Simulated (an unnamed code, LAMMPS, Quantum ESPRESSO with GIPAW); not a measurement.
# Melt-quench, DFT and GIPAW on a model aluminate glass, part 2 of 3

LAMMPS, the unnamed code and Quantum ESPRESSO with GIPAW; PBE.

So far: Making the glass; Relaxing the model.

### 3. Field gradients

Quadrupolar couplings follow from the ground-state density, with its shape near the nuclei restored by PAW, so they come from a single point.

This step: DFT, PBE, plane waves, PAW, scalar-relativistic, field gradients; PAW set soft_1, on the relaxed atoms.

File input.yaml:

```yaml
crystal:
  lattice:
    - [8.26121242, 0.09309037, 0.3144301]
    - [0.09309037, 8.41934462, -0.49925794]
    - [0.3144301, -0.49925794, 8.34054915]
  atoms:
    - { symbol: Al, position: [0.16603617, 0.25605435, 0.37057506] }
    - { symbol: Al, position: [0.71458007, 0.1812527, 0.10610957] }
[... 35 atom lines left out ...]
    - { symbol: O, position: [0.7352609, 0.39216128, 0.1722966] }
    - { symbol: O, position: [0.87333581, 0.29670451, 0.71668194] }
    - { symbol: O, position: [0.92832239, 0.15357983, 0.06628246] }
    - { symbol: O, position: [0.36031708, 0.93571112, 0.95848757] }
    - { symbol: O, position: [0.03345796, 0.4175649, 0.32604571] }
    - { symbol: O, position: [0.32899224, 0.64736358, 0.08899598] }
  symmetry: { detect: false }
kpoints:
  mp_grid: { grid: [2, 2, 2] }
scf:
  occupations: { method: fixed }
hamiltonian:
  xc: pbe
  pseudopotentials: { kind: paw, frozen_core: stored, paw: { folder: soft_1 } }
output:
  forces: true
  stress: true
  efg: { quadrupole_moments_barn: { Al: 0.1466, Sr: 0.305, O: -0.02558 } }
  write_density: true
  write_potential: true
  elf: true
  volumetric_format: npy
```

Run with:

```sh
> dft run input.yaml --threads 4 --pin off --max-ram 14336MiB --backend cpu --events-out ev --progress --plain --runs-dir out
```

The log of the run:

```text
[... set-up, SCF cycles and energies left out ...]
--- PAW observables at the nuclei: V_zz in 10²¹ V/m², potentials from the cell's mean, atoms counted from 1 ---
  atom   1  Al V_zz =    +1.841263   η = 0.7866   by run symmetry: not_imposed   C_q = +6.5269 MHz
            electrostatic potential = -1228.233020 V   contact ρ = none
  atom   2  Al V_zz =    -3.604967   η = 0.2188   by run symmetry: not_imposed   C_q = -12.7788 MHz
            electrostatic potential = -1228.120566 V   contact ρ = none
  atom   3  Al V_zz =    +2.531811   η = 0.3225   by run symmetry: not_imposed   C_q = +8.9747 MHz
            electrostatic potential = -1228.133452 V   contact ρ = none
  atom   4  Al V_zz =    -3.366359   η = 0.5892   by run symmetry: not_imposed   C_q = -11.9330 MHz
            electrostatic potential = -1227.975151 V   contact ρ = none
  atom   5  Al V_zz =    -2.805722   η = 0.6000   by run symmetry: not_imposed   C_q = -9.9456 MHz
            electrostatic potential = -1227.914850 V   contact ρ = none
  atom   6  Al V_zz =    +2.608650   η = 0.7432   by run symmetry: not_imposed   C_q = +9.2471 MHz
            electrostatic potential = -1228.232771 V   contact ρ = none
  atom   7  Al V_zz =    -3.336215   η = 0.2312   by run symmetry: not_imposed   C_q = -11.8261 MHz
            electrostatic potential = -1228.058075 V   contact ρ = none
  atom   8  Al V_zz =    +2.725822   η = 0.2808   by run symmetry: not_imposed   C_q = +9.6624 MHz
            electrostatic potential = -1228.504560 V   contact ρ = none
  atom   9  Al V_zz =    +3.009502   η = 0.0422   by run symmetry: not_imposed   C_q = +10.6680 MHz
            electrostatic potential = -1228.717472 V   contact ρ = none
  atom  10  Al V_zz =    +1.981945   η = 0.8437   by run symmetry: not_imposed   C_q = +7.0255 MHz
            electrostatic potential = -1228.102603 V   contact ρ = none
  atom  11  Al V_zz =    +2.742139   η = 0.8635   by run symmetry: not_imposed   C_q = +9.7203 MHz
            electrostatic potential = -1228.199608 V   contact ρ = none
  atom  12  Al V_zz =    -4.398903   η = 0.4067   by run symmetry: not_imposed   C_q = -15.5931 MHz
            electrostatic potential = -1228.123049 V   contact ρ = none
  atom  13  Al V_zz =    -1.658123   η = 0.7142   by run symmetry: not_imposed   C_q = -5.8777 MHz
            electrostatic potential = -1227.716207 V   contact ρ = none
  atom  14  Al V_zz =    -2.697149   η = 0.8955   by run symmetry: not_imposed   C_q = -9.5608 MHz
            electrostatic potential = -1228.667683 V   contact ρ = none
  atom  15  Sr V_zz =   +10.977591   η = 0.5882   by run symmetry: not_imposed   C_q = +80.9583 MHz
            electrostatic potential = -5506.561014 V   contact ρ = none
  atom  16  Sr V_zz =    +9.015778   η = 0.4034   by run symmetry: not_imposed   C_q = +66.4902 MHz
            electrostatic potential = -5507.687660 V   contact ρ = none
  atom  17  Sr V_zz =    +5.376295   η = 0.8161   by run symmetry: not_imposed   C_q = +39.6495 MHz
            electrostatic potential = -5507.593300 V   contact ρ = none
  atom  18  Sr V_zz =    +9.314444   η = 0.3086   by run symmetry: not_imposed   C_q = +68.6928 MHz
            electrostatic potential = -5507.698797 V   contact ρ = none
  atom  19  O  V_zz =    -4.663578   η = 0.7737   by run symmetry: not_imposed   C_q = +2.8845 MHz
            electrostatic potential = -622.075957 V   contact ρ = none
  atom  20  O  V_zz =    -3.769337   η = 0.6723   by run symmetry: not_imposed   C_q = +2.3314 MHz
            electrostatic potential = -622.078893 V   contact ρ = none
  atom  21  O  V_zz =    -5.527717   η = 0.2100   by run symmetry: not_imposed   C_q = +3.4190 MHz
            electrostatic potential = -620.856686 V   contact ρ = none
  atom  22  O  V_zz =    +4.641359   η = 0.2628   by run symmetry: not_imposed   C_q = -2.8708 MHz
            electrostatic potential = -621.439136 V   contact ρ = none
  atom  23  O  V_zz =    -4.436370   η = 0.8127   by run symmetry: not_imposed   C_q = +2.7440 MHz
            electrostatic potential = -621.558369 V   contact ρ = none
  atom  24  O  V_zz =    +2.659006   η = 0.5705   by run symmetry: not_imposed   C_q = -1.6447 MHz
            electrostatic potential = -622.078407 V   contact ρ = none
  atom  25  O  V_zz =    -6.117687   η = 0.3679   by run symmetry: not_imposed   C_q = +3.7839 MHz
[...]
atom  26  O  V_zz =    +4.469186   η = 0.5334   by run symmetry: not_imposed   C_q = -2.7643 MHz
[...]
atom  27  O  V_zz =    -4.688515   η = 0.3408   by run symmetry: not_imposed   C_q = +2.8999 MHz
[...]
atom  28  O  V_zz =    +4.563703   η = 0.3580   by run symmetry: not_imposed   C_q = -2.8227 MHz
[...]
atom  29  O  V_zz =    -4.416467   η = 0.6937   by run symmetry: not_imposed   C_q = +2.7317 MHz
[...]
atom  30  O  V_zz =    +4.644190   η = 0.5259   by run symmetry: not_imposed   C_q = -2.8725 MHz
[...]
atom  31  O  V_zz =    -4.416090   η = 0.5462   by run symmetry: not_imposed   C_q = +2.7314 MHz
[...]
atom  32  O  V_zz =    -4.966409   η = 0.3359   by run symmetry: not_imposed   C_q = +3.0718 MHz
[...]
atom  33  O  V_zz =    +2.776507   η = 0.7103   by run symmetry: not_imposed   C_q = -1.7173 MHz
[...]
atom  34  O  V_zz =    -3.492641   η = 0.5692   by run symmetry: not_imposed   C_q = +2.1603 MHz
[...]
atom  35  O  V_zz =    -3.355328   η = 0.5800   by run symmetry: not_imposed   C_q = +2.0753 MHz
[...]
atom  36  O  V_zz =    +3.986063   η = 0.6507   by run symmetry: not_imposed   C_q = -2.4655 MHz
            electrostatic potential = -622.513331 V   contact ρ = none
  atom  37  O  V_zz =    -5.610647   η = 0.2060   by run symmetry: not_imposed   C_q = +3.4703 MHz
            electrostatic potential = -621.060967 V   contact ρ = none
  atom  38  O  V_zz =    +2.939059   η = 0.6859   by run symmetry: not_imposed   C_q = -1.8179 MHz
            electrostatic potential = -621.876621 V   contact ρ = none
  atom  39  O  V_zz =    -4.628752   η = 0.6403   by run symmetry: not_imposed   C_q = +2.8630 MHz
            electrostatic potential = -620.875329 V   contact ρ = none
  atom  40  O  V_zz =    -4.405151   η = 0.5379   by run symmetry: not_imposed   C_q = +2.7247 MHz
            electrostatic potential = -621.806677 V   contact ρ = none
  atom  41  O  V_zz =    -4.422792   η = 0.9831   by run symmetry: not_imposed   C_q = +2.7356 MHz
            electrostatic potential = -621.920353 V   contact ρ = none
  atom  42  O  V_zz =    +3.444316   η = 0.7183   by run symmetry: not_imposed   C_q = -2.1304 MHz
            electrostatic potential = -622.074553 V   contact ρ = none
  atom  43  O  V_zz =    -3.269622   η = 0.6132   by run symmetry: not_imposed   C_q = +2.0223 MHz
            electrostatic potential = -622.530834 V   contact ρ = none
--- Band table (eV; the first three rows and the last of 8) ---
[...]
```

Wall time 27 s (4 threads of Arm Neoverse V1, shared host); peak memory 2.1 GiB; 1.8 min of CPU time.

The largest coupling is 81.0 MHz, on Sr15 (Sr[5]).

Electrostatic potential energy in the ab plane at fractional z = 0.980, with atoms of Al and Sr and O within 0.2 Å of it. With pseudopotentials it is smooth inside the atoms' cores, unlike the true potential.

Ten even steps from '0' (-38 eV) to '9' (10 eV), each cell a mean:
```
98666772127655689999999
75578872026755676799999
30158885358877741278888
20047666789988820058888
63366676789999952378888
98886786689999998899889
99986676799999999999999
99998767899999999999999
99999988999999999999999
99999999999999999999999
54799999999999999999999
10289887778999999999997
10289741147899999999997
54698600005899999999998
99998600003799999999999
99998710005899999999999
99999863357899999999999
99999987788998888899999
99888899999996468889989
97666799999996468889988
86787689999998788899999
86898689999888889999999
86686687578766789999999
```
Columns run along a (8.3 Å; values clipped at the 3rd and 97th percentile), rows up along b (8.4 Å). Atoms in or near the plane, at fractional coordinates: Al at (0.14, 0.06), Sr at (0.34, 0.36), O at (0.72, 0.84), O at (0.05, 0.47), O at (0.07, 0.85), O at (0.36, 0.94).

Valence density in the ab plane at fractional z = 0.980, with atoms of Al and Sr and O within 0.2 Å of it. It is the smooth field of the valence electrons, not physical close to the nuclei.

Ten steps, logarithmic in the rise over the least value, from '0' (0.0 e/Å³) to '9' (7.3 e/Å³), each cell a mean:
```
34432358986321233321112
57653358986322456542123
79964347775323579863224
89974334543213589974225
68764222321112478863224
34443112221001245542112
12222233321000122211001
01111244432100000000000
11111234432000000000001
34321123321000000000012
77642122221000000000124
99852234432000000000136
99853356664100000000136
77643477775200000000124
44322577776200000000123
22112467775211111101111
11111246653122322111122
21111223321234543212333
32222211111246764223454
43222211001246764223455
32111221111235543212444
32111223332223332111233
22211246654222222111112
```
Columns run along a (8.3 Å), rows up along b (8.4 Å). Atoms in or near the plane, at fractional coordinates: Al at (0.14, 0.06), Sr at (0.34, 0.36), O at (0.72, 0.84), O at (0.05, 0.47), O at (0.07, 0.85), O at (0.36, 0.94).

### 4. The SCF step for GIPAW

gipaw.x reads the ground state of pw.x, so the SCF is repeated there with files that carry the core reconstruction and a tight threshold. One k-point at (¼, ¼, ¼) stands for the zone, which converges faster than Γ at the same cost.

A patched development version of Quantum ESPRESSO. The PAW files were made with ld1.x from the pslibrary 1.0.0 recipes, with GIPAW reconstruction switched on.

File scf.in:

```
&control
  calculation = 'scf'
  prefix = 'x'
  outdir = './tmp/'
  pseudo_dir = './'
/
&system
  ibrav = 0
  nat = 43
  ntyp = 3
  ecutwfc = 50
  ecutrho = 330
  nbnd = 116
  nosym = .true.
/
&electrons
  conv_thr = 1.0d-09
  mixing_beta = 0.7
  electron_maxstep = 100
/
ATOMIC_SPECIES
  Al 26.982 Al.pbe-n-kjpaw_psl.1.0.0-gipaw.UPF
  Sr 87.620 Sr.pbe-spn-kjpaw_psl.1.0.0-gipaw.UPF
  O 15.999 O.pbe-n-kjpaw_psl.1.0.0-gipaw.UPF
CELL_PARAMETERS angstrom
  8.26121242 0.09309037 0.31443010
  0.09309037 8.41934462 -0.49925794
  0.31443010 -0.49925794 8.34054915
ATOMIC_POSITIONS crystal
  Al 0.16603617 0.25605435 0.37057506
  Al 0.71458007 0.18125270 0.10610957
  Al 0.49228685 0.08813775 0.40675641
  Al 0.75899125 0.91835570 0.56099289
  Al 0.37280885 0.44526688 0.58670505
  Al 0.42787859 0.76711145 0.58367731
  Al 0.56348064 0.94477084 0.89591714
  Al 0.95555336 0.36664969 0.13464864
  Al 0.00713999 0.46065008 0.77695909
  Al 0.90087300 0.81494721 0.85423372
  Al 0.13857919 0.06097890 0.00033169
  Al 0.03448344 0.13287932 0.66959233
  Al 0.66614595 0.24285519 0.72803201
  Al 0.26782840 0.74871296 0.93332196
  Sr 0.11194888 0.81010858 0.31044508
  Sr 0.34099622 0.36469078 -0.01911136
  Sr 0.77649132 0.50826140 0.48822238
  Sr 0.58988036 0.72185164 0.20299904
  O 0.71741432 0.83861010 0.97356142
  O 0.90979373 0.63227410 0.73229829
  O 0.65650644 0.10802787 0.54580731
  O 0.39527176 0.90200317 0.43890475
  O 0.30083581 0.67522373 0.72601838
  O 0.81645838 0.77789771 0.39776381
  O 0.37670539 0.26810966 0.43001119
  O 0.52258506 0.39404094 0.71998324
  O 0.61675951 0.15484494 0.91069947
  O 0.04776435 0.46635202 0.98022580
  O 0.21892152 0.18075514 0.16140961
  O 0.59997253 0.05895383 0.21915650
  O 0.16591364 0.39284489 0.63183259
  O 0.90618006 0.96039111 0.70667930
  O 0.47851768 0.58293206 0.46403009
  O 0.06789444 0.84992898 0.98270035
  O 0.07188623 0.09378502 0.45865904
  O 0.17331335 0.13872033 0.81564123
  O 0.59201988 0.85144879 0.68770337
  O 0.73526090 0.39216128 0.17229660
  O 0.87333581 0.29670451 0.71668194
  O 0.92832239 0.15357983 0.06628246
  O 0.36031708 0.93571112 0.95848757
  O 0.03345796 0.41756490 0.32604571
  O 0.32899224 0.64736358 0.08899598
K_POINTS crystal
  1
  0.25 0.25 0.25 1
```

Run with:

```sh
> mpirun -np 4 pw.x -in scf.in > scf.out
```

The log of the run:

```text
bravais-lattice index     =            0
     lattice parameter (alat)  =      15.6237  a.u.
     unit-cell volume          =    3894.6355 (a.u.)^3
     number of atoms/cell      =           43
     number of atomic types    =            3
     number of electrons       =       232.00
     number of Kohn-Sham states=          116
     kinetic-energy cutoff     =      50.0000  Ry
     charge density cutoff     =     330.0000  Ry
     scf convergence threshold =      1.0E-09
     mixing beta               =       0.7000
     number of iterations used =            8  plain     mixing
     Exchange-correlation= SLA-PW-PBX-PBC
                           (   1   4   3   4   0   0   0)
[...]
Al                3.00    26.98200     Al( 1.00)
     Sr               10.00    87.62000     Sr( 1.00)
     O                 6.00    15.99900     O ( 1.00)

     No symmetry found
[...]
number of k points=     1
[...]
Dense  grid:   394219 G-vectors     FFT dimensions: (  96,  96,  96)

     Smooth grid:   186025 G-vectors     FFT dimensions: (  72,  72,  72)

     Check: negative core charge=   -0.000002

     Initial potential from superposition of free atoms

     starting charge     231.9376, renormalised to     232.0000
     Starting wfcs are  188 randomized atomic wfcs

     Self-consistent Calculation

     iteration #  1     ecut=    50.00 Ry     beta= 0.70
     Davidson diagonalization with overlap
     ethr =  1.00E-02,  avg # of iterations =  1.0

     total energy              =   -2632.44648244 Ry
     estimated scf accuracy    <      14.24473947 Ry

     iteration #  2     ecut=    50.00 Ry     beta= 0.70
     Davidson diagonalization with overlap
     ethr =  6.14E-03,  avg # of iterations =  6.0

     total energy              =   -2639.55197953 Ry
     estimated scf accuracy    <      10.19042645 Ry

     iteration #  3     ecut=    50.00 Ry     beta= 0.70
     Davidson diagonalization with overlap
     ethr =  4.39E-03,  avg # of iterations =  2.0

     total energy              =   -2639.08642663 Ry
     estimated scf accuracy    <       2.35102323 Ry

     iteration #  4     ecut=    50.00 Ry     beta= 0.70
     Davidson diagonalization with overlap
     ethr =  1.01E-03,  avg # of iterations =  8.0

     total energy              =   -2641.50587879 Ry
     estimated scf accuracy    <       1.63327977 Ry

     iteration #  5     ecut=    50.00 Ry     beta= 0.70
     Davidson diagonalization with overlap
     ethr =  7.04E-04,  avg # of iterations =  1.0

     total energy              =   -2640.75069798 Ry
     estimated scf accuracy    <       1.40815148 Ry

     iteration #  6     ecut=    50.00 Ry     beta= 0.70
     Davidson diagonalization with overlap
     ethr =  6.07E-04,  avg # of iterations =  5.0

     total energy              =   -2641.19979542 Ry
     estimated scf accuracy    <       0.09029291 Ry

[...]
total energy              =   -2641.19491223 Ry
[...]
iteration # 31     ecut=    50.00 Ry     beta= 0.70
     Davidson diagonalization with overlap
     ethr =  1.09E-11,  avg # of iterations =  4.0

     total energy              =   -2641.19491224 Ry
     estimated scf accuracy    <          2.8E-09 Ry

     iteration # 32     ecut=    50.00 Ry     beta= 0.70
     Davidson diagonalization with overlap
     ethr =  1.21E-12,  avg # of iterations =  4.0

     total energy              =   -2641.19491224 Ry
     estimated scf accuracy    <          1.8E-09 Ry

     iteration # 33     ecut=    50.00 Ry     beta= 0.70
     Davidson diagonalization with overlap
     ethr =  7.55E-13,  avg # of iterations =  4.0

     End of self-consistent calculation
     [one-electron energies left out]

!    total energy              =   -2641.19491225 Ry
     total all-electron energy =    -36003.802928 Ry
     estimated scf accuracy    <          1.3E-10 Ry

     The total energy is the sum of the following terms:
     one-electron contribution =    -412.02311793 Ry
     hartree contribution      =     345.12669361 Ry
     xc contribution           =    -300.67752391 Ry
     ewald contribution        =    -781.96651426 Ry
     one-center paw contrib.   =   -1491.65444976 Ry

     convergence has been achieved in  33 iterations
[...]
JOB DONE.
```

(Continued in part 3 of 3.)

[Banner, clock, file and message-heading lines were taken out of the pw.x and gipaw.x logs.]

[Logs are printed without paths, hosts, clocks, repeated set-up lines and the standing remarks that a program may print on its own settings, such as how far it seeks lower states.]

[Hosts, paths, dates, database ids (printed as entryN), source tags and the programs' standing remarks are cut or masked in the printed files.]

[Where a shifted k mesh is named, it is that of the shielding runs; field gradients and relaxations by the unnamed code can have run on the unshifted mesh.]

[This study's Quantum ESPRESSO runs used a patched development version (8.0dev).]
